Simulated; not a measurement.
# Li2O (111) on ZrC(111): work function and capacitance, part 2 of 4

How does Li2O (111) on ZrC(111) act as a gate dielectric or work-function layer?

Plane-wave DFT, PBEsol, built-in PAW.

So far, work function, upper face (eV): step 2 (the bare metal) 4.50.

## 3. Film on the metal, relaxed, 10 atoms, units 1

System of this step: 1 unit of Li2O (111) on ZrC(111). The cell holds 10 atoms: 4 Zr, 3 C, 2 Li and 1 O. Its edges and angles: a = 3.267 Å, b = 3.267 Å, c = 30.132 Å, α = 90.0°, β = 90.0°, γ = 120.0°. Regions: metal, 7 atoms (4 Zr and 3 C); film, 3 atoms (2 Li and 1 O). Vacuum lies along c.

The structure is relaxed first, because levels and dipoles at a surface follow the positions of the outer atoms.

input.yaml

```yaml
crystal:
  lattice:
    - [3.26683333, 0.0, 0.0]
    - [-1.63341666, 2.82916065, 0.0]
    - [0.0, 0.0, 30.1320947321]
  atoms:
    - { symbol: Zr, position: [0.66666667, 0.33333333, 0.2986848435] }
    - { symbol: C, position: [0.0, 0.0, 0.3443350364] }
    - { symbol: Zr, position: [0.33333333, 0.66666667, 0.3899852292] }
    - { symbol: C, position: [0.66666667, 0.33333333, 0.435635422] }
    - { symbol: Zr, position: [0.0, 0.0, 0.4812856149] }
    - { symbol: C, position: [0.33333333, 0.66666667, 0.5269358077] }
    - { symbol: Zr, position: [0.66666667, 0.33333333, 0.5725860005] }
    - { symbol: Li, position: [3.3e-09, 0.9999999967, 0.6570540743] }
    - { symbol: O, position: [0.6666666633, 0.3333333367, 0.6791846154] }
    - { symbol: Li, position: [0.3333333333, 0.6666666667, 0.7013151565] }
kpoints:
  mp_grid: { grid: [12, 12, 1] }
hamiltonian:
  xc: pbesol
scf:
  occupations: { method: fermi_dirac, width: 0.1 }
  convergence: { dr2_threshold: 1.0e-09 }
efield:
  axis: 3
  dipole_correction: true
  ramp_position: 0.97
  ramp_width: 0.06
relax:
  f_tol: 0.01
  max_steps: 90
  constraints: [{ sites: [0, 1, 2] }]
output:
  write_potential: true
  write_density: true
  volumetric_format: npy
```

The run is started by

```bash
dft run input.yaml --threads 4 --pin off --max-ram 8192MiB --backend cpu --events-out ev --progress --plain --runs-dir out
```

Numbers of over 12 decimals in the logs are rounded to 6 here.

What it wrote:

```text
[...]
Crystal: 10 atoms, lattice volume = 278.493 Å³
Basis set: ecut = 420 eV, 5537 PW (Γ), exchange–correlation on 48×48×432 points (8 copies of the dense FFT grid, shifted against one another)
Bands: 46, of which v1, the nominal top of the filled ones, is band 36 counted from 1 (35 counted from 0)
Symmetry: 6 space group operations
[...]
k-points: 19 of 144 (time reversal used)
[...]
SCF iter   1: F=—  HF=-18227.605712 eV  |F-HF|=—  |Δ(HF+E_count)|=         —  Δρ=6.79e-3  dr2=8.87e-1  ethr=1.77e-3  p=0.106 e·Å  D=6.86e-2 V/Å  ΔV_dip=-2.07 eV  dr2_dipole=2.03e-2  V_vac-E_F(+/−)=2.65/4.72 eV  ⟨swp⟩=9.6  Hψ=4147  notcnv=0  defer=1
[...]
SCF iter  12: F=-18227.544750 eV  HF=-18227.544750 eV  |F-HF|=1.31e-10  |Δ(HF+E_count)|=   1.19e-9  Δρ=2.54e-7  dr2=4.08e-10  ethr=1.39e-12  p=0.116 e·Å  D=7.54e-2 V/Å  ΔV_dip=-2.27 eV  dr2_dipole=2.25e-14  V_vac-E_F(+/−)=2.13/4.40 eV  ⟨swp⟩=8.6  Hψ=5261  notcnv=0
SCF 1 converged in 12 iterations: F = -18227.544750 eV  dr2 = 4.08e-10
[...]
relax step   1: F+E_penalty+E_count = -18227.54475000 eV  Δ(F+E_penalty+E_count) = +0.000e0 eV  max|allowed force component| = 1.523e0 eV/Å  Δτ_max = 0.0000 Å  (12 SCF iters, accepted)
[...]
SCF iter  13: F=-18227.741623 eV  HF=-18227.741623 eV  |F-HF|=8.88e-10  |Δ(HF+E_count)|=   1.13e-8  Δρ=1.89e-7  dr2=1.88e-10  ethr=1.39e-12  p=0.100 e·Å  D=6.50e-2 V/Å  ΔV_dip=-1.96 eV  dr2_dipole=3.75e-11  V_vac-E_F(+/−)=2.44/4.40 eV  ⟨swp⟩=8.5  Hψ=4985  notcnv=0
SCF 2 converged in 13 iterations: F = -18227.741623 eV  dr2 = 1.88e-10
relax step   2: F+E_penalty+E_count = -18227.74162321 eV  Δ(F+E_penalty+E_count) = -1.969e-1 eV  max|allowed force component| = 1.009e0 eV/Å  Δτ_max = 0.1947 Å  (13 SCF iters, accepted)
[...]
SCF iter  13: F=-18227.800727 eV  HF=-18227.800727 eV  |F-HF|=1.20e-9  |Δ(HF+E_count)|=   1.22e-8  Δρ=2.55e-7  dr2=4.57e-10  ethr=1.39e-12  p=0.111 e·Å  D=7.22e-2 V/Å  ΔV_dip=-2.18 eV  dr2_dipole=2.43e-11  V_vac-E_F(+/−)=2.23/4.40 eV  ⟨swp⟩=8.8  Hψ=5091  notcnv=0
SCF 3 converged in 13 iterations: F = -18227.800727 eV  dr2 = 4.57e-10
relax step   3: F+E_penalty+E_count = -18227.80072665 eV  Δ(F+E_penalty+E_count) = -5.910e-2 eV  max|allowed force component| = 4.119e-1 eV/Å  Δτ_max = 0.1946 Å  (13 SCF iters, accepted)
[...]
relax step   4: F+E_penalty+E_count = -18227.85190100 eV  Δ(F+E_penalty+E_count) = -5.117e-2 eV  max|allowed force component| = 2.861e-1 eV/Å  Δτ_max = 0.1928 Å  (14 SCF iters, accepted)
[...]
relax step   5: F+E_penalty+E_count = -18227.89889204 eV  Δ(F+E_penalty+E_count) = -4.699e-2 eV  max|allowed force component| = 2.902e-1 eV/Å  Δτ_max = 0.1941 Å  (16 SCF iters, accepted)
[...]
relax step   6: F+E_penalty+E_count = -18227.93728476 eV  Δ(F+E_penalty+E_count) = -3.839e-2 eV  max|allowed force component| = 1.656e-1 eV/Å  Δτ_max = 0.1917 Å  (17 SCF iters, accepted)
[...]
relax step   7: F+E_penalty+E_count = -18227.95356645 eV  Δ(F+E_penalty+E_count) = -1.628e-2 eV  max|allowed force component| = 1.702e-1 eV/Å  Δτ_max = 0.1944 Å  (15 SCF iters, accepted)
[...]
relax step   8: F+E_penalty+E_count = -18227.95595661 eV  Δ(F+E_penalty+E_count) = -2.390e-3 eV  max|allowed force component| = 8.878e-2 eV/Å  Δτ_max = 0.0304 Å  (12 SCF iters, accepted)
[...]
relax step   9: F+E_penalty+E_count = -18227.95656588 eV  Δ(F+E_penalty+E_count) = -6.093e-4 eV  max|allowed force component| = 1.427e-2 eV/Å  Δτ_max = 0.0106 Å  (11 SCF iters, accepted)
SCF iter   1: F=—  HF=-18227.956592 eV  |F-HF|=—  |Δ(HF+E_count)|=         —  Δρ=9.64e-5  dr2=1.23e-4  ethr=7.97e-6  p=0.074 e·Å  D=4.81e-2 V/Å  ΔV_dip=-1.45 eV  dr2_dipole=2.36e-5  V_vac-E_F(+/−)=2.94/4.39 eV  ⟨swp⟩=1.3  Hψ=1183  notcnv=0  defer=8
[...]
SCF iter   9: F=-18227.956587 eV  HF=-18227.956587 eV  |F-HF|=3.53e-10  |Δ(HF+E_count)|=  2.51e-10  Δρ=1.76e-7  dr2=4.62e-10  ethr=1.39e-12  p=0.074 e·Å  D=4.80e-2 V/Å  ΔV_dip=-1.45 eV  dr2_dipole=9.30e-11  V_vac-E_F(+/−)=2.94/4.39 eV  ⟨swp⟩=7.3  Hψ=5387  notcnv=0
SCF 10 converged in 9 iterations: F = -18227.956587 eV  dr2 = 4.62e-10
relax step  10: F+E_penalty+E_count = -18227.95658695 eV  Δ(F+E_penalty+E_count) = -2.107e-5 eV  max|allowed force component| = 2.432e-3 eV/Å  Δτ_max = 0.0016 Å  (9 SCF iters, accepted)
NSCF: frozen V_eff on 19 k-points
[...]
SCF converged after 9 iterations
Free energy (F): -18227.956587 eV
[...]
Internal energy: -18227.764533 eV  (E = F + TS)
E sigma→0 (E₀):  -18227.860560 eV
Entropy (-TS):   -0.192054 eV (-19.205 meV/atom)
Fermi energy:    4.086808 eV
Dipole field:    D = 0.047978 V/Å  (p = 0.073840 e·Å, saw-weighted, corrected)
Work function:   Φ+ = 2.9429 eV   Φ− = 4.3885 eV
[...]
--- Forces (eV/Å), atoms counted from 1 ---
  atom   1  Zr     0.00000000     0.00000000     2.18663858
  atom   2  C     -0.00000000    -0.00000000    -1.69270826
  atom   3  Zr    -0.00000000    -0.00000000    -0.49419748
  atom   4  C      0.00000000    -0.00000000     0.00033147
  atom   5  Zr     0.00000000     0.00000000     0.00094598
  atom   6  C      0.00000000    -0.00000000    -0.00243168
  atom   7  Zr     0.00000000     0.00000000     0.00136156
  atom   8  Li     0.00000000     0.00000000     0.00048401
  atom   9  O      0.00000000     0.00000000    -0.00011009
  atom  10  Li    -0.00000000    -0.00000000    -0.00030457
  max |Σ_I F_I| component: 9.51e-6 eV/Å
--- Band table (eV; the first three rows and the last of 19) ---
  k-point 0: bands = [... 32 lower, 3.0567, 3.0567, 3.5411, 3.6633, 4.3913, 5.0439, 5.0439, 5.7122, ... 6 higher]
  k-point 1: bands = [... 32 lower, 2.6301, 3.0002, 3.5793, 3.7764, 4.4231, 4.6858, 5.1854, 5.2844, ... 6 higher]
  k-point 2: bands = [... 32 lower, 2.1157, 2.8625, 3.4908, 3.9484, 4.0981, 4.4413, 4.8654, 5.5486, ... 6 higher]
  k-point 18: bands = [... 32 lower, 1.4725, 1.6776, 3.6900, 4.0695, 4.3484, 4.6086, 6.5632, 6.9094, ... 6 higher]
--- Relaxed structure (10 steps of the walk, 10 accepted, 0 SCFs on fresh bases) ---
  F+E_penalty+E_count = -18227.95658695 eV   max|allowed force component| = 2.432e-3 eV/Å
  atoms:
    - { symbol: Zr, position: [0.666667, 0.333333, 0.2986848435] }
    - { symbol: C, position: [-2.2054042888668706e-17, -2.5905203863114706e-17, 0.3443350364] }
    - { symbol: Zr, position: [0.333333, 0.666667, 0.3899852292] }
    - { symbol: C, position: [0.666667, 0.333333, 0.435027] }
    - { symbol: Zr, position: [-2.5078339659565975e-17, -2.7417352248562823e-17, 0.477449] }
    - { symbol: C, position: [0.333333, 0.666667, 0.527118] }
    - { symbol: Zr, position: [0.666667, 0.333333, 0.565334] }
    - { symbol: Li, position: [-1.1102230246251565e-16, 1.0, 0.633853] }
    - { symbol: O, position: [0.666667, 0.333333, 0.645823] }
    - { symbol: Li, position: [0.333333, 0.666667, 0.673565] }
```

Run time: 3.5 min. Hardware: 4 threads of Intel Xeon at 2.50GHz (Skylake/Cascade Lake), shared host; peak memory 0.75 GiB.

The steps of the relaxation:

| step | energy less that of the first step (eV) | largest force component (eV/Å) |
| --- | --- | --- |
| 1 | 0.0000 | 1.5226 |
| 2 | -0.1969 | 1.0094 |
| 3 | -0.2560 | 0.4119 |
| 4 | -0.3072 | 0.2861 |
| 5 | -0.3541 | 0.2902 |
| 6 | -0.3925 | 0.1656 |
| 7 | -0.4088 | 0.1702 |
| 8 | -0.4112 | 0.0888 |
| 9 | -0.4118 | 0.0143 |
| 10 | -0.4118 | 0.0024 |

The run keeps the 6 symmetry operations that it works with, so distortions that break them were not tested.

The atoms that moved most (Å):

| atom | dx | dy | dz | length |
| --- | --- | --- | --- | --- |
| O9 | 0.000 | 0.000 | -1.005 | 1.005 |
| Li10 | 0.000 | 0.000 | -0.836 | 0.836 |
| Li8 | 0.000 | 0.000 | -0.699 | 0.699 |
| Zr7 | 0.000 | 0.000 | -0.219 | 0.219 |
| Zr5 | 0.000 | 0.000 | -0.116 | 0.116 |
| C4 | 0.000 | 0.000 | -0.018 | 0.018 |
| C6 | 0.000 | 0.000 | 0.005 | 0.005 |

This step gave:

| Item | Value |
| --- | --- |
| energy at zero smearing | -18227.8606 eV |
| work function, upper face | 2.943 eV |
| work function, lower face | 4.389 eV |
| dipole along the normal | 0.07384 e·Å |
| step between the vacuum levels | -1.446 eV |

Running mean over 2.751 and then 2.667 Å of the planar mean; the ramp of the sawtooth is left out. The electron's electrostatic potential energy less the Fermi level by z:

| z (Å) | electron's electrostatic potential energy less the Fermi level (eV) |
| --- | --- |
| 4 | 4.37 |
| 5 | 4.26 |
| 6 | 3.51 |
| 7 | 0.510 |
| 8 | -4.02 |
| 9 | -8.00 |
| 10 | -9.53 |
| 11 | -9.79 |
| 12 | -9.97 |
| 13 | -10.1 |
| 14 | -10.1 |
| 15 | -10.1 |
| 16 | -10.1 |
| 17 | -9.35 |
| 18 | -7.61 |
| 19 | -5.89 |
| 20 | -3.88 |
| 21 | -1.62 |
| 22 | 0.856 |
| 23 | 2.28 |
| 24 | 2.78 |
| 25 | 2.91 |
| 26 | 2.94 |

The relaxation took 10 steps and lowered the energy by 0.41 eV; the largest force on the free atoms ends at 0.0024 eV/Å.

The work function is now 2.94 eV, -1.55 eV from the bare metal.

## 4. Atoms held, 10 atoms, units 1, field 0.1 V/Å

A sawtooth potential applies the field, turning back in the middle of the vacuum. With the dipole correction the typed value is the field outside the slab. The induced dipole is small, so the SCF threshold is tight.

input.yaml

```yaml
crystal:
  lattice:
    - [3.2668333279, -2.9e-09, 0.0]
    - [-1.6334166614, 2.8291606533, 0.0]
    - [0.0, 0.0, 30.1320947321]
  atoms:
    - { symbol: Zr, position: [0.6666666667, 0.3333333333, 0.2986848435] }
    - { symbol: C, position: [0.0, 0.0, 0.3443350364] }
    - { symbol: Zr, position: [0.3333333333, 0.6666666667, 0.3899852292] }
    - { symbol: C, position: [0.6666666667, 0.3333333333, 0.4350269281] }
    - { symbol: Zr, position: [0.0, 0.0, 0.477449128] }
    - { symbol: C, position: [0.3333333333, 0.6666666667, 0.5271182243] }
    - { symbol: Zr, position: [0.6666666667, 0.3333333333, 0.5653338865] }
    - { symbol: Li, position: [0.0, 1.0, 0.6338529577] }
    - { symbol: O, position: [0.6666666667, 0.3333333333, 0.6458226897] }
    - { symbol: Li, position: [0.3333333333, 0.6666666667, 0.6735654749] }
kpoints:
  mp_grid: { grid: [12, 12, 1] }
hamiltonian:
  xc: pbesol
scf:
  occupations: { method: fermi_dirac, width: 0.1 }
  convergence: { dr2_threshold: 1.0e-10 }
efield:
  axis: 3
  dipole_correction: true
  ramp_position: 0.9384
  ramp_width: 0.0799
  amplitude: 0.1
output:
  write_potential: true
  write_density: true
  volumetric_format: npy
```

What it wrote:

```text
[...]
Crystal: 10 atoms, lattice volume = 278.493 Å³
Basis set: ecut = 420 eV, 5537 PW (Γ)
Bands: 46, of which v1, the nominal top of the filled ones, is band 36 counted from 1 (35 counted from 0)
Symmetry: 6 space group operations
[...]
k-points: 19 of 144 (time reversal used)
[...]
SCF iter   1: F=—  HF=-18240.733027 eV  |F-HF|=—  |Δ(HF+E_count)|=         —  Δρ=9.04e-2  dr2=1.39e2  ethr=3.10e-3  p=0.075 e·Å  D=4.88e-2 V/Å  ΔV_dip=-1.47 eV  dr2_dipole=3.19e1  V_vac-E_F(+/−)=9.44/8.21 eV  ⟨swp⟩=11.2  Hψ=4831  notcnv=0  defer=4
[...]
SCF iter  26: F=-18227.968254 eV  HF=-18227.968254 eV  |F-HF|=3.27e-11  |Δ(HF+E_count)|=  2.55e-11  Δρ=1.02e-7  dr2=7.24e-11  ethr=1.00e-12  p=0.158 e·Å  D=1.03e-1 V/Å  ΔV_dip=-3.10 eV  dr2_dipole=1.62e-11  V_vac-E_F(+/−)=3.38/3.78 eV  ⟨swp⟩=17.2  Hψ=3988  notcnv=0
SCF 1 converged in 26 iterations: F = -18227.968254 eV  dr2 = 7.24e-11
[...]
SCF converged after 26 iterations
Free energy (F): -18227.968254 eV
[...]
Internal energy: -18227.776250 eV  (E = F + TS)
E sigma→0 (E₀):  -18227.872252 eV
Entropy (-TS):   -0.192004 eV (-19.200 meV/atom)
Fermi energy:    4.077959 eV
Dipole field:    D = 0.102946 V/Å  (p = 0.158439 e·Å, saw-weighted, corrected)
Work function:   not extracted (applied field tilts the vacuum); planar V_es + V_field profile in the machine report
[...]
--- Band table (eV; the first three rows and the last of 19) ---
  k-point 0: bands = [... 32 lower, 3.0482, 3.0482, 3.5184, 3.6674, 4.3803, 5.0353, 5.0353, 5.7158, ... 6 higher]
  k-point 1: bands = [... 32 lower, 2.6211, 2.9917, 3.5570, 3.7827, 4.4115, 4.6772, 5.1768, 5.2770, ... 6 higher]
  k-point 2: bands = [... 32 lower, 2.1070, 2.8539, 3.4746, 3.9369, 4.1010, 4.4364, 4.8533, 5.5363, ... 6 higher]
  k-point 18: bands = [... 32 lower, 1.4640, 1.6686, 3.6814, 4.0611, 4.3398, 4.5992, 6.5545, 6.8979, ... 6 higher]
```

The job ended after 52 s (4 threads; peak memory 0.77 GiB).

In the SCF lines HF is the Harris–Foulkes energy and dr2 the Hartree energy of the density residual, in eV; the loop may stop once dr2 is under the threshold and the program's other checks hold. Hψ counts applications of the Hamiltonian.

This step gave:

* energy at zero smearing: -18227.8723 eV
* dipole along the normal: 0.1584 e·Å

The dipole is 0.158 e·Å.

## 5. Single point, 10 atoms, units 1, field -0.1 V/Å

Edit input.yaml of step 4 so:

```diff
@@ -28,3 +28,3 @@
   ramp_width: 0.0799
-  amplitude: 0.1
+  amplitude: -0.1
 output:
```

What it wrote:

```text
[...]
Crystal: 10 atoms, lattice volume = 278.493 Å³
Basis set: ecut = 420 eV, 5537 PW (Γ)
Bands: 46, of which v1, the nominal top of the filled ones, is band 36 counted from 1 (35 counted from 0)
Symmetry: 6 space group operations
[...]
k-points: 19 of 144 (time reversal used)
[...]
SCF iter   1: F=—  HF=-18240.750235 eV  |F-HF|=—  |Δ(HF+E_count)|=         —  Δρ=9.04e-2  dr2=1.38e2  ethr=3.10e-3  p=-0.075 e·Å  D=-4.88e-2 V/Å  ΔV_dip=1.47 eV  dr2_dipole=3.12e1  V_vac-E_F(+/−)=8.23/9.48 eV  ⟨swp⟩=11.2  Hψ=4819  notcnv=0  defer=5
[...]
SCF iter  30: F=-18227.953496 eV  HF=-18227.953496 eV  |F-HF|=4.73e-11  |Δ(HF+E_count)|=  3.64e-12  Δρ=4.99e-8  dr2=1.91e-11  ethr=1.00e-12  p=-0.011 e·Å  D=-7.20e-3 V/Å  ΔV_dip=0.22 eV  dr2_dipole=1.34e-12  V_vac-E_F(+/−)=2.44/4.95 eV  ⟨swp⟩=16.6  Hψ=3705  notcnv=0
SCF 1 converged in 30 iterations: F = -18227.953496 eV  dr2 = 1.91e-11
[...]
SCF converged after 30 iterations
Free energy (F): -18227.953496 eV
[...]
Internal energy: -18227.761402 eV  (E = F + TS)
E sigma→0 (E₀):  -18227.857449 eV
Entropy (-TS):   -0.192093 eV (-19.209 meV/atom)
Fermi energy:    4.030301 eV
Dipole field:    D = -0.007197 V/Å  (p = -0.011076 e·Å, saw-weighted, corrected)
Work function:   not extracted (applied field tilts the vacuum); planar V_es + V_field profile in the machine report
[...]
--- Band table (eV; the first three rows and the last of 19) ---
  k-point 0: bands = [... 32 lower, 2.9999, 2.9999, 3.4965, 3.5960, 4.3370, 4.9872, 4.9872, 5.6380, ... 6 higher]
  k-point 1: bands = [... 32 lower, 2.5738, 2.9434, 3.5360, 3.7053, 4.3695, 4.6290, 5.1286, 5.2261, ... 6 higher]
  k-point 2: bands = [... 32 lower, 2.0590, 2.8058, 3.4416, 3.8945, 4.0299, 4.3812, 4.8120, 5.4955, ... 6 higher]
  k-point 18: bands = [... 32 lower, 1.4157, 1.6212, 3.6333, 4.0125, 4.2915, 4.5527, 6.5065, 6.8557, ... 6 higher]
```

Run time: 59 s. Hardware: 4 threads; peak memory 0.76 GiB.

This step gave:

```yaml
energy_at_zero_smearing: -18227.8574 eV
dipole_along_the_normal: -0.01108 e·Å
```

The dipole is -0.0111 e·Å.

(Continued in part 3 of 4.)

[Logs are printed without paths, hosts, clocks, repeated set-up lines and the standing remarks that a program may print on its own settings, such as how far it seeks lower states.]

[Hosts, paths, dates, database ids (printed as entryN), source tags and the programs' standing remarks are cut or masked in the printed files.]

[Maps of the electrostatic potential energy from the program leave out the sawtooth potential of an applied field or a dipole correction, so their vacuum need not be flat; planar profiles and work functions include it.]
